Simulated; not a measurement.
# W(110) / 1 layer V(110) / W(110): conductance against the span of the transmission's k-mesh, part 2 of 2

Aim: how far does the span of the transmission's k-mesh move the conductance of W(110) / 1 layer V(110) / W(110), and what does each rung cost?

unnamed code; plane-wave DFT, PBE, PAW files; ballistic transport by layer matching (Landauer), zero bias.

So far, junction conductance per cell (G₀): step 4 (rung 3) 0.622; step 5 (rung 4) 0.549. Also lead conductance per cell (G₀): step 4 0.821; step 5 0.787.

### 6. Rung 5

This rung of a ladder sets the span of the transmission's k-mesh to 100 Å.

input.yaml

```yaml
crystal:
  lattice:
    - [1.5824, -2.2378515411, 0.0]
    - [1.5824, 2.2378515411, 0.0]
    - [0.0, 0.0, 22.0968007151]
  atoms:
    - { symbol: W, position: [0.0, 0.0, 0.0506374558] }
    - { symbol: W, position: [0.5, 0.5, 0.1519123675] }
    - { symbol: W, position: [0.0, 0.0, 0.2531872792] }
    - { symbol: W, position: [0.5, 0.5, 0.3544621909] }
    - { symbol: V, position: [0.0, 0.0, 0.4493625442] }
    - { symbol: W, position: [0.5, 0.5, 0.5442628974] }
    - { symbol: W, position: [0.0, 0.0, 0.6455378091] }
    - { symbol: W, position: [0.5, 0.5, 0.7468127208] }
    - { symbol: W, position: [0.0, 0.0, 0.8480876325] }
    - { symbol: W, position: [0.5, 0.5, 0.9493625442] }
kpoints:
  mp_grid: { grid: [12, 12, 2] }
hamiltonian:
  xc: pbe
scf:
  occupations: { method: fermi_dirac, width: 0.1 }
output:
  transmission:
    leads: [[0, 1]]
    kmesh: [40, 40]
    e_range: [-0.27, 0.27]
    de: 0.036
```

Command:

```console
$ dft run input.yaml --threads 4 --pin off --max-ram 8192MiB --backend cpu --events-out ev --progress --plain --runs-dir out
```

Numbers of over 12 decimals in the logs are rounded to 6 here.

The log of the run:

```text
[...]
Crystal: 10 atoms, lattice volume = 156.497 Å³
Basis set: ecut = 420 eV, 3103 PW (Γ)
Bands: 84, of which v1, the nominal top of the filled ones, is band 70 counted from 1 (69 counted from 0)
Symmetry: 8 space group operations
[...]
k-points: 86 of 288
[...]
--- Transmission ---
  basis      : 63 plane waves across, 38 finite elements along
  points     : 421, standing for a mesh of 40 x 40
[...]
filled         : 65.0 meV under the level at which it is neutral
    channels       : 8.000000e-1 a spin
[...]
slowest decay  : 0.0140 /Å at (-0.4750, 0.2750)
  junction   : crystal 0 to crystal 0, -0.70 to 19.16 Å
    transmission   : 5.386468e-1 a spin
[...]
resistance     : 5.4145e-4 Ω µm² beyond half of each lead's own
[key lines of the parts left out:]
SCF converged after 8 iterations
Free energy (F): -96376.069843 eV
Fermi energy:    21.935534 eV
```

The job ended after 2.8 min (4 threads of Intel Xeon Platinum 8488C (Sapphire Rapids), shared host; peak memory 1.1 GiB; 9.1 min of CPU time).

Numbers from this step:

| Quantity | Value |
| --- | --- |
| ballistic conductance of the lead | 8.66e14 S/m² |
| estimated errors of the lead's conductance | 0, 7.3, 2.9 % (band edges, k-mesh, distance from neutral) |
| lead conductance per cell | 0.7912 G₀ |
| conductance of the junction | 5.89e14 S/m² |
| junction conductance per cell | 0.5387 G₀ |
| estimated errors of the junction's conductance | 0.1, 0, 5.2, 1.3, 0.6 % (energy step, band edges, k-mesh, leads' steps, distance from neutral) |
| area resistance that the stack adds (contact term taken off, spin by spin) | 0.5414 fΩ m² |

The conductance of the junction is 5.9e14 S/m², 1.8 % under the 6.0e14 S/m² of the last finished run, within the error estimates, leads' steps apart, of 12 and 5.2 %.

### 7. Rung 6

This rung of a ladder sets the span of the transmission's k-mesh to 150 Å.

input.yaml, as its differences from that of step 6:

```diff
@@ -25,3 +25,3 @@
     leads: [[0, 1]]
-    kmesh: [40, 40]
+    kmesh: [60, 60]
     e_range: [-0.27, 0.27]
```

The log of the run:

```text
[...]
Crystal: 10 atoms, lattice volume = 156.497 Å³
Basis set: ecut = 420 eV, 3103 PW (Γ)
Bands: 84, of which v1, the nominal top of the filled ones, is band 70 counted from 1 (69 counted from 0)
Symmetry: 8 space group operations
[...]
k-points: 86 of 288
[...]
--- Transmission ---
  basis      : 63 plane waves across, 38 finite elements along
  points     : 931, standing for a mesh of 60 x 60
[...]
filled         : 69.9 meV under the level at which it is neutral
    channels       : 7.855556e-1 a spin
[...]
slowest decay  : 0.0079 /Å at (-0.3500, 0.2667)
  junction   : crystal 0 to crystal 0, -0.70 to 19.16 Å
    transmission   : 5.335573e-1 a spin
[...]
resistance     : 5.2740e-4 Ω µm² beyond half of each lead's own
[key lines of the parts left out:]
SCF converged after 8 iterations
Free energy (F): -96376.069843 eV
Fermi energy:    21.935534 eV
```

Elapsed: 6 min, on 4 threads; peak memory 1.1 GiB.

This step gave:

| Property | Result |
| --- | --- |
| ballistic conductance of the lead | 8.47e14 S/m² |
| estimated errors of the lead's conductance | 0, 2.6, 4.4 % (band edges, k-mesh, distance from neutral) |
| lead conductance per cell | 0.7746 G₀ |
| conductance of the junction | 5.86e14 S/m² |
| junction conductance per cell | 0.5353 G₀ |
| estimated errors of the junction's conductance | 0.1, 0, 2.1, 1.2, 0.8 % (energy step, band edges, k-mesh, leads' steps, distance from neutral) |
| area resistance that the stack adds (contact term taken off, spin by spin) | 0.5274 fΩ m² |

Per spin. The transmission, zone mean by energy, zero at the Fermi level:

```csv
energy (eV),"transmission, zone mean"
-0.270,0.561
-0.234,0.556
-0.198,0.548
-0.162,0.548
-0.126,0.545
-0.090,0.541
-0.054,0.534
-0.018,0.534
0.018,0.534
0.054,0.535
0.090,0.541
0.126,0.546
0.162,0.557
0.198,0.566
0.234,0.575
0.270,0.590
```

The conductance of the junction is 5.9e14 S/m², 0.62 % under the 5.9e14 S/m² of the last finished run, within the error estimates, leads' steps apart, of 5.2 and 2.1 %.

### 8. Cost and result by level

Times are for 4 threads of Intel Xeon Platinum 8488C (Sapphire Rapids), shared host. The series side by side:

```csv
no.,rung (Å),conductance of the junction (S/m²),"area resistance that the stack adds (contact term taken off, spin by spin) (fΩ m²)",time,memory (GiB)
1,35,6.80e14,0.3568,38 s,1.1
2,60,6.00e14,0.5049,69 s,1.1
3,100,5.89e14,0.5414,2.8 min,1.1
4,150,5.86e14,0.5274,6 min,1.1
```

The runs together. Transmission, zone mean against energy, zero at the Fermi level:

```csv
energy (eV),35,60,100,150
-0.270,0.600,0.547,0.566,0.561
-0.234,0.606,0.536,0.560,0.556
-0.198,0.612,0.538,0.550,0.548
-0.162,0.626,0.533,0.549,0.548
-0.126,0.632,0.542,0.546,0.545
-0.090,0.630,0.549,0.542,0.541
-0.054,0.628,0.548,0.534,0.534
-0.018,0.627,0.551,0.538,0.534
0.018,0.621,0.547,0.539,0.534
0.054,0.610,0.545,0.539,0.535
0.090,0.612,0.549,0.544,0.541
0.126,0.601,0.550,0.548,0.546
0.162,0.591,0.552,0.551,0.557
0.198,0.575,0.560,0.555,0.566
0.234,0.582,0.574,0.563,0.575
0.270,0.568,0.591,0.577,0.590
```

### 9. What came out

```
conductance, span of the transmission's k-mesh 35  : 0.6803×10¹⁵ S/m²
conductance, span of the transmission's k-mesh 60  : 0.6001×10¹⁵ S/m²
conductance, span of the transmission's k-mesh 100 : 0.5893×10¹⁵ S/m²
conductance, span of the transmission's k-mesh 150 : 0.5857×10¹⁵ S/m²
```

Over the ladder the conductance spans 63 %. Distance from the last rung (150, 6 min): 10: 26 % in 18 s; 20: 23 % in 20 s; 35: 16 % in 38 s; 60: 2.5 % in 69 s; 100: 0.63 % in 2.8 min. From 100 on, every rung lies within 2 % of the last, at 46 % of its time. The area resistance, a difference of two terms and so more sensitive, spans 0.357 to 0.541 fΩ m² over the rungs at advised settings. The last rung is a reference, not a proven limit, and errors from the settings that all rungs share don't show in this ladder. Spin-orbit coupling is left out, which matters for W. Among the rungs at advised settings, the program's error estimates for the conductances, leads' steps apart, run from 2.1 to 24 %. V(110) is stretched by 4.6 % in plane to fit W(110).

[Logs are printed without paths, hosts, clocks, repeated set-up lines and the standing remarks that a program may print on its own settings, such as how far it seeks lower states.]

[Hosts, paths, dates, database ids (printed as entryN), source tags and the programs' standing remarks are cut or masked in the printed files.]
